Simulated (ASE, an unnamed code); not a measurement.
# 1/2<111> screw dislocation dipole in Li (120 atoms): cheaper and dearer calculations compared

Aim: see how far forces, energy and pressure of 1/2<111> screw dislocation dipole in Li (120 atoms) move when the settings change, and what each change costs.

Program: the unnamed code. Level of theory: Kohn-Sham DFT, PBE, PAW (set soft_2), plane waves. Results are calculated unless marked as measured.

This is a report of a sequence of runs, with most program output left out.

In doubt: too few empty bands were carried (steps 8, 9), so the values of those runs are not to be relied on.

**1. Set-up**

The cell holds 120 atoms: 120 Li. Cell: a = 34.391 Å, b = 24.866 Å, c = 3.040 Å, α = 93.5°, β = 90.0°, γ = 90.0°. It derives from Li (bcc). Bcc Li (a = 3.51 Å), x, y, z along [11-2], [-110], [111], 4 x 5 x 1 period; two opposite 1/2<111> screw dislocations along z, half a cell apart on one glide plane, laid by the isotropic elastic field summed over images, cell tilted by half the Burgers vector; not relaxed, displaced by a Gaussian of 0.02 Å.

Before any run, some limits are plain. The cell is under 6 Å thick along one periodic direction, so every atom has periodic images of itself close by, which move with it. The host structure and its lattice constant were typed by rule, without a check against the phase diagram.

**2. Plane-wave single point**

This run is the reference for what follows, at a cutoff of 420 eV.

input.yaml

```yaml
crystal:
  lattice:
    - [34.39084, 0.0, 0.0]
    - [0.0, 24.81945, -1.51985]
    - [0.0, 0.0, 3.03975]
  atoms:
    - { symbol: Li, position: [0.87594, 0.09951, 0.175] }
    - { symbol: Li, position: [0.95771, 0.1007, 0.4836] }
    - { symbol: Li, position: [0.75101, 0.99939, 0.16387] }
    - { symbol: Li, position: [0.83319, 0.00118, 0.4744] }
    - { symbol: Li, position: [0.91648, 0.99969, 0.82196] }
    - { symbol: Li, position: [0.87436, 0.29986, 0.19464] }
    - { symbol: Li, position: [0.95836, 0.30047, 0.49735] }
    - { symbol: Li, position: [0.75067, 0.20073, 0.27474] }
    - { symbol: Li, position: [0.83386, 0.19945, 0.5511] }
    - { symbol: Li, position: [0.91612, 0.19978, 0.85431] }
    - { symbol: Li, position: [0.6246, 0.09968, 0.24411] }
    - { symbol: Li, position: [0.70784, 0.09946, 0.56166] }
    - { symbol: Li, position: [0.79102, 0.10019, 0.8799] }
    - { symbol: Li, position: [0.50043, 0.99985, 0.16959] }
    - { symbol: Li, position: [0.5829, 0.00136, 0.50871] }
    - { symbol: Li, position: [0.6663, 0.00015, 0.85015] }
    - { symbol: Li, position: [0.87507, 0.5005, 0.10624] }
    - { symbol: Li, position: [0.95813, 0.49908, 0.45124] }
    - { symbol: Li, position: [0.74988, 0.40047, 0.43277] }
    - { symbol: Li, position: [0.83387, 0.40023, 0.53137] }
    - { symbol: Li, position: [0.91623, 0.40101, 0.82593] }
    - { symbol: Li, position: [0.62483, 0.30039, 0.43557] }
    - { symbol: Li, position: [0.70899, 0.30122, 0.72881] }
    - { symbol: Li, position: [0.79085, 0.29884, 0.94] }
    - { symbol: Li, position: [0.50009, 0.20071, 0.35203] }
    - { symbol: Li, position: [0.58216, 0.19975, 0.68264] }
    - { symbol: Li, position: [0.6668, 0.20061, 0.98367] }
    - { symbol: Li, position: [0.37488, 0.10015, 0.2449] }
    - { symbol: Li, position: [0.45845, 0.1001, 0.58474] }
    - { symbol: Li, position: [0.54189, 0.1001, 0.93214] }
    - { symbol: Li, position: [0.2507, 0.00015, 0.15645] }
    - { symbol: Li, position: [0.33296, 0.00034, 0.5009] }
    - { symbol: Li, position: [0.41647, 4.0e-05, 0.83551] }
    - { symbol: Li, position: [0.87541, 0.69964, 0.07986] }
    - { symbol: Li, position: [0.95857, 0.70048, 0.42179] }
    - { symbol: Li, position: [0.7501, 0.6006, 0.93289] }
    - { symbol: Li, position: [0.83318, 0.60003, 0.36349] }
    - { symbol: Li, position: [0.91685, 0.60068, 0.75047] }
    - { symbol: Li, position: [0.6252, 0.49894, 0.70645] }
    - { symbol: Li, position: [0.70739, 0.5009, 0.08831] }
    - { symbol: Li, position: [0.79165, 0.49938, 0.68146] }
    - { symbol: Li, position: [0.50114, 0.3985, 0.58024] }
    - { symbol: Li, position: [0.58428, 0.40027, 0.89544] }
    - { symbol: Li, position: [0.66717, 0.39985, 0.21285] }
    - { symbol: Li, position: [0.37428, 0.30044, 0.42571] }
    - { symbol: Li, position: [0.45797, 0.30042, 0.77574] }
    - { symbol: Li, position: [0.54213, 0.30004, 0.11913] }
    - { symbol: Li, position: [0.24994, 0.2007, 0.25503] }
    - { symbol: Li, position: [0.33364, 0.20011, 0.63585] }
    - { symbol: Li, position: [0.41703, 0.20019, 0.00778] }
    - { symbol: Li, position: [0.12482, 0.09804, 0.1779] }
    - { symbol: Li, position: [0.20961, 0.10036, 0.52503] }
    - { symbol: Li, position: [0.29159, 0.0999, 0.88537] }
    - { symbol: Li, position: [0.99935, 0.99958, 0.13855] }
    - { symbol: Li, position: [0.08348, 0.99976, 0.48298] }
    - { symbol: Li, position: [0.16657, 0.00079, 0.81979] }
    - { symbol: Li, position: [0.87627, 0.89847, 0.11504] }
    - { symbol: Li, position: [0.95886, 0.90204, 0.45721] }
    - { symbol: Li, position: [0.75003, 0.79982, 0.06368] }
    - { symbol: Li, position: [0.83317, 0.80055, 0.41268] }
    - { symbol: Li, position: [0.91593, 0.80025, 0.77032] }
    - { symbol: Li, position: [0.62575, 0.69991, 0.93278] }
    - { symbol: Li, position: [0.70866, 0.70019, 0.30918] }
    - { symbol: Li, position: [0.79162, 0.70094, 0.69643] }
    - { symbol: Li, position: [0.50111, 0.6009, 0.82132] }
    - { symbol: Li, position: [0.58239, 0.60049, 0.1591] }
    - { symbol: Li, position: [0.66714, 0.60084, 0.52055] }
    - { symbol: Li, position: [0.37548, 0.49955, 0.72932] }
    - { symbol: Li, position: [0.45756, 0.49858, 0.0218] }
    - { symbol: Li, position: [0.54115, 0.4991, 0.37724] }
    - { symbol: Li, position: [0.24981, 0.39892, 0.30049] }
    - { symbol: Li, position: [0.33299, 0.399, 0.86722] }
    - { symbol: Li, position: [0.41703, 0.39965, 0.24109] }
    - { symbol: Li, position: [0.12508, 0.3013, 0.18883] }
    - { symbol: Li, position: [0.20924, 0.30009, 0.56563] }
    - { symbol: Li, position: [0.29309, 0.29956, 0.00867] }
    - { symbol: Li, position: [0.99959, 0.19984, 0.17267] }
    - { symbol: Li, position: [0.08345, 0.20053, 0.52218] }
    [... 36 atom lines left out ...]
    - { symbol: Li, position: [0.29141, 0.90026, 0.77381] }
    - { symbol: Li, position: [0.0, 0.79986, 0.10698] }
    - { symbol: Li, position: [0.0836, 0.79905, 0.44419] }
    - { symbol: Li, position: [0.1672, 0.79984, 0.76169] }
    - { symbol: Li, position: [0.04126, 0.69957, 0.76648] }
    - { symbol: Li, position: [0.04156, 0.89964, 0.78729] }
kpoints:
  mp_grid: { grid: [1, 1, 7] }
hamiltonian:
  xc: pbe
scf:
  occupations: { method: methfessel_paxton, width: 0.15 }
output:
  forces: true
  stress: true
  populations: true
  dos:
    method: { smearing: { sigma: 0.15 } }
    de: 0.1
    projected: { site_lists: { Li: [Li] } }
  eigenvalues: true
  write_density: true
  write_potential: true
  volumetric_format: npy
  elf: true
```

Run with:

```
$ dft run input.yaml --threads 8 --pin off --max-ram 15872MiB --backend cpu --events-out ev --progress --plain --runs-dir out
```

Elapsed: 2.3 min, on 8 threads of Arm Neoverse V2, shared host; peak memory 11 GiB.

Numbers from this run:

```yaml
free_energy: -24561.9501 eV
free_energy_per_atom: -204.6829 eV/atom
scf_cycles: 7
pressure: -0.8246 GPa
r_m_s_force_component: 0.02661 eV/Å
longest_force: 0.1576 eV/Å
fermi_energy: 0.8164 eV
levels_partly_filled_by_over_2_per_cent: 20
spilling_of_the_projection: 0.02859
```

The r.m.s. force component of 0.027 eV/Å and the pressure of -0.82 GPa set the scale for the differences below.

**3. K-mesh 2×2×8**

A denser mesh tests the sampling of the Brillouin zone.

input.yaml, the sections that differ from step 2:

```yaml
kpoints:
  mp_grid: { grid: [2, 2, 8] }
output:
  forces: true
  stress: true
  populations: true
  dos:
    method: { smearing: { sigma: 0.08 } }
    de: 0.1
    projected: { site_lists: { Li: [Li] } }
  eigenvalues: true
# crystal, hamiltonian, scf: as in step 2
```

Wall time 10 min (8 threads); peak memory 11 GiB; 77 min of CPU time.

The program notes that it cut back its work space to fit the memory limit.

Forces differ from the reference by 2.1 meV/Å r.m.s.; the energy by +5.0 meV/atom and the pressure by +0.022 GPa. It took 10 min and 7 cycles; the reference's time can't be set against it, since the two runs asked for unlike analyses.

**4. Cutoff 250 eV**

A lower cutoff means fewer plane waves; the question is what that does to the forces. It goes from 420 to 250 eV.

input.yaml, the sections that differ from step 3:

```yaml
kpoints:
  mp_grid: { grid: [1, 1, 7] }
output:
  forces: true
  stress: true
  populations: true
  dos:
    method: { smearing: { sigma: 0.15 } }
    de: 0.1
    projected: { site_lists: { Li: [Li] } }
  eigenvalues: true
basis:
  ecutwfc: "250 eV"
# crystal, hamiltonian, scf: as in step 3
```

Wall time 70 s (8 threads); peak memory 5.7 GiB.

The program notes that the cutoff lies under the one recommended for these potentials.

Forces differ from the reference by 0.60 meV/Å r.m.s.; the energy by +36 meV/atom. The setting is coarser than the default on purpose.

**5. Own harder PAW set (780 eV)**

The potentials are swapped, which tests an error that a higher cutoff doesn't remove. Both sets freeze the same number of core electrons. Besides, the cutoff goes from 420 to 780 eV.

This step: Kohn-Sham DFT, PBE, PAW (dft set), plane waves (unnamed code).

input.yaml, the sections that differ from step 4:

```yaml
hamiltonian:
  xc: pbe
  pseudopotentials: { kind: paw, source: dft }
output:
  forces: true
  stress: true
  populations: true
  dos:
    method: { smearing: { sigma: 0.08 } }
    de: 0.1
    projected: { site_lists: { Li: [Li] } }
  eigenvalues: true
# crystal, kpoints, scf: as in step 4
# basis: removed
```

It took 5.5 min on 8 threads; peak memory 11 GiB; 42 min of CPU time.

Keys that differ from the reference: hamiltonian.pseudopotentials.kind = "paw" and hamiltonian.pseudopotentials.source = "dft".

Forces differ from the reference by 0.012 meV/Å r.m.s. It took 5.5 min and 7 cycles; the reference's time can't be set against it, since the two runs asked for unlike analyses.

**6. Functional r2SCAN (500 eV)**

The meta-GGA r2SCAN uses the kinetic energy density as well as the density and its gradient. Besides, the cutoff goes from 420 to 500 eV.

This step: Kohn-Sham DFT, r2SCAN, PAW (set soft_2), plane waves (unnamed code).

input.yaml, the sections that differ from step 5:

```yaml
hamiltonian:
  xc: r2scan
output:
  forces: true
  stress: true
  populations: intrinsic
  dos:
    method: { smearing: { sigma: 0.15 } }
    de: 0.1
    projected: { site_lists: { Li: [Li] } }
  eigenvalues: true
# crystal, kpoints, scf: as in step 5
```

It took 3.7 min on 8 threads; peak memory 10 GiB.

Forces differ from the reference by 2.6 meV/Å r.m.s.; the pressure by +0.46 GPa. It took 3.7 min and 6 cycles; the reference's time can't be set against it, since the two runs asked for unlike analyses.

**7. Functional RPBE**

This functional strengthens the gradient correction of exchange, which tends to weaken binding against PBE.

This step: Kohn-Sham DFT, RPBE, PAW (set soft_2), plane waves (unnamed code).

Edit input.yaml of step 6 so:

```diff
@@ -10,3 +10,3 @@
 hamiltonian:
-  xc: r2scan
+  xc: rpbe
 scf:
@@ -18,3 +18,3 @@
   dos:
-    method: { smearing: { sigma: 0.15 } }
+    method: { smearing: { sigma: 0.08 } }
     de: 0.1
```

It took 2.2 min on 8 threads; peak memory 11 GiB; 17 min of CPU time.

Forces differ from the reference by 1.1 meV/Å r.m.s.; the pressure by +0.48 GPa.

**8. Support functions low**

The cell is solved in localised support functions. The level low gives here a grid of 144×108×12 points and a radius of 4.16 Å.

This step: Kohn-Sham DFT, PBE, PAW (set soft_2), localised support functions (low) (unnamed code).

input.yaml, the sections that differ from step 7:

```yaml
hamiltonian:
  xc: pbe
scf:
  occupations: { method: methfessel_paxton, width: 0.15 }
  eigensolver: { kind: { support_functions: { accuracy: low } } }
  max_iter: 150
output:
  forces: true
  stress: true
# crystal, kpoints: as in step 7
```

Run time: 64 s. Hardware: 8 threads; peak memory 2.7 GiB.

The program notes that the band table was not solved further than the SCF left it, too few empty bands were carried and it switched symmetry off.

Keys that differ from the reference: support_functions.accuracy = "low" and scf.max_iter = 150.

Forces differ from the reference by 1.5 meV/Å r.m.s.; the energy by -0.14 meV/atom.

**9. Support functions medium**

The level medium is asked for. Here it resolves to the same grid and radius as in the run with support functions low, so the basis is not new.

This step: Kohn-Sham DFT, PBE, PAW (set soft_2), localised support functions (medium) (unnamed code).

input.yaml, the sections that differ from step 8:

```yaml
scf:
  occupations: { method: methfessel_paxton, width: 0.15 }
  eigensolver: { kind: { support_functions: { accuracy: medium } } }
  max_iter: 150
# crystal, kpoints, hamiltonian, output: as in step 8
```

Run time: 64 s. Hardware: 8 threads; peak memory 2.7 GiB.

Keys that differ from the reference: support_functions.accuracy = "medium" and scf.max_iter = 150.

Forces differ from the reference by 1.5 meV/Å r.m.s.; the energy by -0.14 meV/atom.

**10. Cutoff 350 eV**

The basis is cut, and this run measures the price in accuracy. It goes from 420 to 350 eV.

This step: Kohn-Sham DFT, PBE, PAW (set soft_2), plane waves (unnamed code).

input.yaml, the sections that differ from step 9:

```yaml
scf:
  occupations: { method: methfessel_paxton, width: 0.15 }
output:
  forces: true
  stress: true
  populations: intrinsic
  dos:
    method: { smearing: { sigma: 0.15 } }
    de: 0.1
    projected: { site_lists: { Li: [Li] } }
  eigenvalues: true
basis:
  ecutwfc: "350 eV"
# crystal, kpoints, hamiltonian: as in step 9
```

Wall time 1.7 min (8 threads); peak memory 8.9 GiB; 14 min of CPU time.

Forces differ from the reference by 0.008 meV/Å r.m.s.; the energy by +0.16 meV/atom.

**11. Other settings**

Changed here: scf.convergence.dr2_threshold = 1e-06 and scf.lower_state_search = "standard".

input.yaml, the sections that differ from step 10:

```yaml
scf:
  occupations: { method: methfessel_paxton, width: 0.15 }
  lower_state_search: standard
  convergence: { dr2_threshold: 1.0e-06 }
output:
  forces: true
  stress: true
  populations: true
  dos:
    method: { smearing: { sigma: 0.08 } }
    de: 0.1
    projected: { site_lists: { Li: [Li] } }
  eigenvalues: true
# crystal, kpoints, hamiltonian: as in step 10
# basis: removed
```

It took 2.1 min on 8 threads; peak memory 11 GiB.

The program notes that the SCF threshold is loose for forces and the SCF threshold is loose for the stress.

Forces differ from the reference by 0.009 meV/Å r.m.s.

**12. The ladder side by side**

Differences are against the plane-wave reference (Kohn-Sham DFT, PBE, PAW (set soft_2), plane waves), whose r.m.s. force component is 0.0266 eV/Å. Energies are set beside the reference only for runs with its functional, potentials and electron count. The program adds a Pulay correction for the finite basis to its stress, so pressure follows the cutoff otherwise than in a code without one. Times are for 8 threads of Arm Neoverse V2, shared host. The reference's time includes the DOS, ELF and grids, which some other runs skip.

```tsv
run	Δ force, r.m.s. (meV/Å)	Δ energy (meV/atom)	Δ pressure (GPa)	cycles	time	host memory (GiB)
reference	-	-	-	7	2.3 min	11
k-mesh 2×2×8	2.14	4.98	0.0224	7	10 min	11
cutoff 250 eV	0.602	35.6	-0.0029	7	70 s	5.7
own harder PAW set (780 eV)	0.012	-	0.0046	7	5.5 min	11
functional r2SCAN (500 eV)	2.64	-	0.456	6	3.7 min	10
functional RPBE	1.13	-	0.482	6	2.2 min	11
support functions low	1.50	-0.141	-4.0e-4	9	64 s	2.7
support functions medium	1.50	-0.141	-4.0e-4	9	64 s	2.7
cutoff 350 eV	0.008	0.161	-3.0e-4	7	1.7 min	8.9
scf.convergence.dr2_threshold = 1e-06 and scf.lower_state_search = "standard"	0.009	0	0	6	2.1 min	11
```

(Part 1 of 2 ends here.)

[Logs are printed without paths, hosts, clocks, repeated set-up lines and the standing remarks that a program may print on its own settings, such as how far it seeks lower states.]

[Hosts, paths, dates, database ids (printed as entryN), source tags and the programs' standing remarks are cut or masked in the printed files.]
